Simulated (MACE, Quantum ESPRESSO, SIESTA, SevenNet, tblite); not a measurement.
# Bulk modulus two ways: fluorite-type ZrO2, displaced supercell (96 atoms), QE, PBE

The cell holds 96 atoms (32 Zr and 64 O). Recipe: fluorite-type ZrO2 (a = 5.07 Å), 2 x 2 x 2 conventional cells; every coordinate displaced by a Gaussian of 0.09 Å.

Calculated with Quantum ESPRESSO 7.5: PBE; plane waves, SSSP efficiency, 60/480 Ry; k-points Γ. The cell is scaled evenly by ±3 % in volume, with fractional positions held.

```
volume (Å³/atom)  energy less the middle row's (meV/atom)  pressure (GPa)
          10.535                                   40.570          24.212
          10.860                                    0.000          14.972
          11.186                                  -22.969           7.012
```

Task: Find the bulk modulus at the middle volume from the pressures and from the energies, and check the printed pressure against the slope of the energy (1 meV/Å³ = 0.16022 GPa).

Worked:

The step is h = 0.3258 Å³. From pressures: B = −V dP/dV = 10.860 × (24.212 − (7.012)) / (2 × 0.3258) = 287 GPa.

From energies: B = V d²E/dV² = 10.860 × (40.570 + (-22.969)) / 0.3258² = 1801 meV/Å³ = 289 GPa.

Slope: P = −dE/dV = −(-22.969 − (40.570)) / (2 × 0.3258) = 97.5 meV/Å³ = 15.62 GPa, against 14.97 GPa printed.

The two moduli agree within 1 %.

A central difference over ±3 % overstates P by about B(1 + B′)(0.03)²/6, some 0.22 GPa for B′ = 4. A stress printed at a finite cutoff holds the number of plane waves fixed and tends to come out low, which is the sign found here.

Limits: three points, a static cell at zero temperature, the cell shape held; the modulus is that at 15.0 GPa, not at zero pressure.

Wall times of the underlying runs (Quantum ESPRESSO's pw.x, SCF, PBE, ZrO2, 96 atoms, k-mesh 1×1×1): 3 runs, 16 to 17 min each, on 1 thread of Arm Neoverse V1, shared host.

[Logs are printed without paths, hosts, clocks, repeated set-up lines and the standing remarks that a program may print on its own settings, such as how far it seeks lower states.]

[Hosts, paths, dates, database ids (printed as entryN), source tags and the programs' standing remarks are cut or masked in the printed files.]
